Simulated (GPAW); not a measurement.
# 1 ML Cr on Pd(111), hcp site, 2 substrate layers: parallel, opposed and spinless runs

Aim: find out whether 1 ML Cr on Pd(111), hcp site, 2 substrate layers carries moments, and which collinear order costs least.

Program: GPAW 26.7.0. Level of theory: revPBE; plane waves with GPAW's PAW setups, scalar-relativistic. Results are calculated unless marked as measured.

Report form: the programs' logs are mostly left out.

**1. The structure**

The cell holds 3 atoms: 2 Pd and 1 Cr. Cell: a = 2.753 Å, b = 2.753 Å, c = 18.376 Å, α = 90.0°, β = 90.0°, γ = 120.0°. pseudomorphic film on the substrate's lattice, hard-sphere layer spacings, unrelaxed, 14 A of vacuum. Vacuum lies along c.

**2. Run 1 (ferro +)**

Parallel moments need no larger cell; this start tests for a ferromagnetic state only.

order1.py reads:

```python
import json
import numpy as np
from ase import Atoms
from ase.parallel import paropen, parprint
from gpaw import GPAW

atoms = Atoms(['Pd', 'Pd', 'Cr'],
    cell=[[2.752767, 0.0, 0.0],
         [-1.376383, 2.383966, 0.0],
         [0.0, 0.0, 18.376113]],
    scaled_positions=[[0.0, 0.0, 0.380929],
         [0.666667, 0.333333, 0.503242],
         [0.0, 0.0, 0.619071]],
    pbc=True,
    magmoms=[0.0, 0.0, 2.5])
atoms.calc = GPAW(mode={'name': 'pw', 'ecut': 550},
    xc='revPBE',
    kpts={'size': (12, 12, 1), 'gamma': True},
    occupations={'name': 'fermi-dirac', 'width': 0.05},
    convergence={'density': 1e-05, 'energy': 1e-05},
    maxiter=200,
    symmetry={'tolerance': 1e-4},
    txt='order1.txt')
e = atoms.get_potential_energy(force_consistent=True)
res = {'free_energy': e, 'energy_sigma0': atoms.get_potential_energy(), 'fermi_energy': atoms.calc.get_fermi_level()}
res['moments'] = atoms.get_magnetic_moments().tolist()
res['total'] = atoms.get_magnetic_moment()
parprint('site moments (muB):', np.round(res['moments'], 3))
parprint(f"total moment: {res['total']:.3f} muB")
parprint(f'free energy: {e:.6f} eV')
atoms.calc.write('order1.gpw')
with paropen('results.json', 'w') as f:
    json.dump(res, f)
```

On the command line:

```
> OMP_NUM_THREADS=1 mpirun -n 2 gpaw python order1.py > order1.log
```

Run time: 2.3 min. Hardware: 2 MPI ranks of Arm Neoverse N1, shared host; peak memory 0.51 GiB; 4.7 min of CPU time.

Spin moment in the augmentation sphere by atom:

```csv
atom,spin moment in the augmentation sphere (μB)
Pd1,-0.05
Pd2,0.04
Cr3,2.83
```

This step gave:

```
magnetization : 3.391 μB
final state   : ferromagnetic
```

After 30 cycles the largest moment stands at 2.83 μB.

**3. Order 2, typed as antiferro q=(0,1/2,0) +-**

Reversing part of the moments tests the sign of the couplings between them.

The cell is doubled to 6 atoms to hold this order. Its mesh is chosen so that both cells sample the same points.

order2.py reads:

```python
import json
import numpy as np
from ase import Atoms
from ase.parallel import paropen, parprint
from gpaw import GPAW

atoms = Atoms(['Pd', 'Pd', 'Pd', 'Pd', 'Cr', 'Cr'],
    cell=[[2.752767, 0.0, 0.0],
         [-2.752766, 4.767932, 0.0],
         [0.0, 0.0, 18.376113]],
    scaled_positions=[[0.0, 0.0, 0.380929],
         [0.0, 0.5, 0.380929],
         [0.666667, 0.1666665, 0.503242],
         [0.666667, 0.6666665, 0.503242],
         [0.0, 0.0, 0.619071],
         [0.0, 0.5, 0.619071]],
    pbc=True,
    magmoms=[0.0, 0.0, 0.0, 0.0, 2.5, -2.5])
atoms.calc = GPAW(mode={'name': 'pw', 'ecut': 550},
    xc='revPBE',
    kpts={'size': (12, 6, 1), 'gamma': True},
    occupations={'name': 'fermi-dirac', 'width': 0.05},
    convergence={'density': 1e-05, 'energy': 1e-05},
    maxiter=200,
    symmetry={'tolerance': 1e-4},
    txt='order2.txt')
e = atoms.get_potential_energy(force_consistent=True)
res = {'free_energy': e, 'energy_sigma0': atoms.get_potential_energy(), 'fermi_energy': atoms.calc.get_fermi_level()}
res['moments'] = atoms.get_magnetic_moments().tolist()
res['total'] = atoms.get_magnetic_moment()
parprint('site moments (muB):', np.round(res['moments'], 3))
parprint(f"total moment: {res['total']:.3f} muB")
parprint(f'free energy: {e:.6f} eV')
atoms.calc.write('order2.gpw')
with paropen('results.json', 'w') as f:
    json.dump(res, f)
```

On the command line:

```
> OMP_NUM_THREADS=1 mpirun -n 2 gpaw python order2.py > order2.log
```

Elapsed: 19 min, on 2 MPI ranks; peak memory 1.1 GiB; 37 min of CPU time.

Spin moment in the augmentation sphere by atom:

```csv
atom,spin moment in the augmentation sphere (μB)
Pd1,0.01
Pd2,-0.01
Pd3,-0.02
Pd4,0.02
Cr5,3.12
Cr6,-3.12
```

This step gave:

```yaml
magnetization: 0 μB
final_state: antiferromagnetic
```

It lies 504 meV a seeded atom under the first start, and its largest moment is 3.12 μB against 2.83 μB.

**4. Order 3, typed as no spin polarisation**

A run without seeds gives the energy of the state without moments.

nospin.py reads:

```python
import json
import numpy as np
from ase import Atoms
from ase.parallel import paropen, parprint
from gpaw import GPAW

atoms = Atoms(['Pd', 'Pd', 'Cr'],
    cell=[[2.752767, 0.0, 0.0],
         [-1.376383, 2.383966, 0.0],
         [0.0, 0.0, 18.376113]],
    scaled_positions=[[0.0, 0.0, 0.380929],
         [0.666667, 0.333333, 0.503242],
         [0.0, 0.0, 0.619071]],
    pbc=True)
atoms.calc = GPAW(mode={'name': 'pw', 'ecut': 550},
    xc='revPBE',
    kpts={'size': (12, 12, 1), 'gamma': True},
    occupations={'name': 'fermi-dirac', 'width': 0.05},
    convergence={'density': 1e-05, 'energy': 1e-05},
    maxiter=200,
    symmetry={'tolerance': 1e-4},
    txt='nospin.txt')
e = atoms.get_potential_energy(force_consistent=True)
res = {'free_energy': e, 'energy_sigma0': atoms.get_potential_energy(), 'fermi_energy': atoms.calc.get_fermi_level()}
parprint(f'free energy: {e:.6f} eV')
atoms.calc.write('nospin.gpw')
with paropen('results.json', 'w') as f:
    json.dump(res, f)
```

On the command line:

```
> OMP_NUM_THREADS=1 mpirun -n 2 gpaw python nospin.py > nospin.log
```

It took 47 s on 2 MPI ranks; peak memory 0.43 GiB.

This step gave:

* final state: non-magnetic (no spin polarisation)

It lies 161 meV a seeded atom over the first start.

**5. Energies of the orders**

These are free energies at a smearing of 0.05 eV, so its entropy term is in the differences. They are divided by the number of seeded atoms, so that cells of unlike size compare. Wavevectors q in the names are fractions of the reciprocal vectors of the first run's cell.

Orders:

| start | final state | typed order kept | energy over the lowest (meV a seeded atom) | largest site moment (μB) | net moment (μB a primitive cell) | mesh matched | CPU time (s) |
| --- | --- | --- | --- | --- | --- | --- | --- |
| ferro + | ferromagnetic | yes | 504.1 | 2.833 | 3.391 | yes | 279.4 |
| antiferro q=(0,1/2,0) +- | antiferromagnetic | yes | 0 | 3.12 | 0 | yes | 2239 |
| no spin polarisation | non-magnetic | - | 665.5 | 0 | 0 | yes | 94.44 |

**6. What came out**

| Property | Result |
| --- | --- |
| lowest state found | antiferromagnetic (typed antiferro q=(0,1/2,0) +-) |
| largest site moment | 3.12 μB |
| next state | ferromagnetic, 504 meV a seeded atom higher |
| energy gained by spin polarisation | 665 meV a seeded atom |

The lowest state found is antiferromagnetic, reached from the start antiferro q=(0,1/2,0) +-, with moments up to 3.12 μB. The next state costs 504 meV a seeded atom. Only 3 starts are shown; other collinear patterns, canted and longer-period orders are not.

[Logs and program files are shortened in this print: banners, set-up blocks, solver, clock and traceback lines can be left out without a mark of their own.]

[Logs are printed without paths, hosts, clocks, repeated set-up lines and the standing remarks that a program may print on its own settings, such as how far it seeks lower states.]

[Hosts, paths, dates, database ids (printed as entryN), source tags and the programs' standing remarks are cut or masked in the printed files.]

[Where a cell is said to come from a database of computed structures, the database is the Materials Project.]
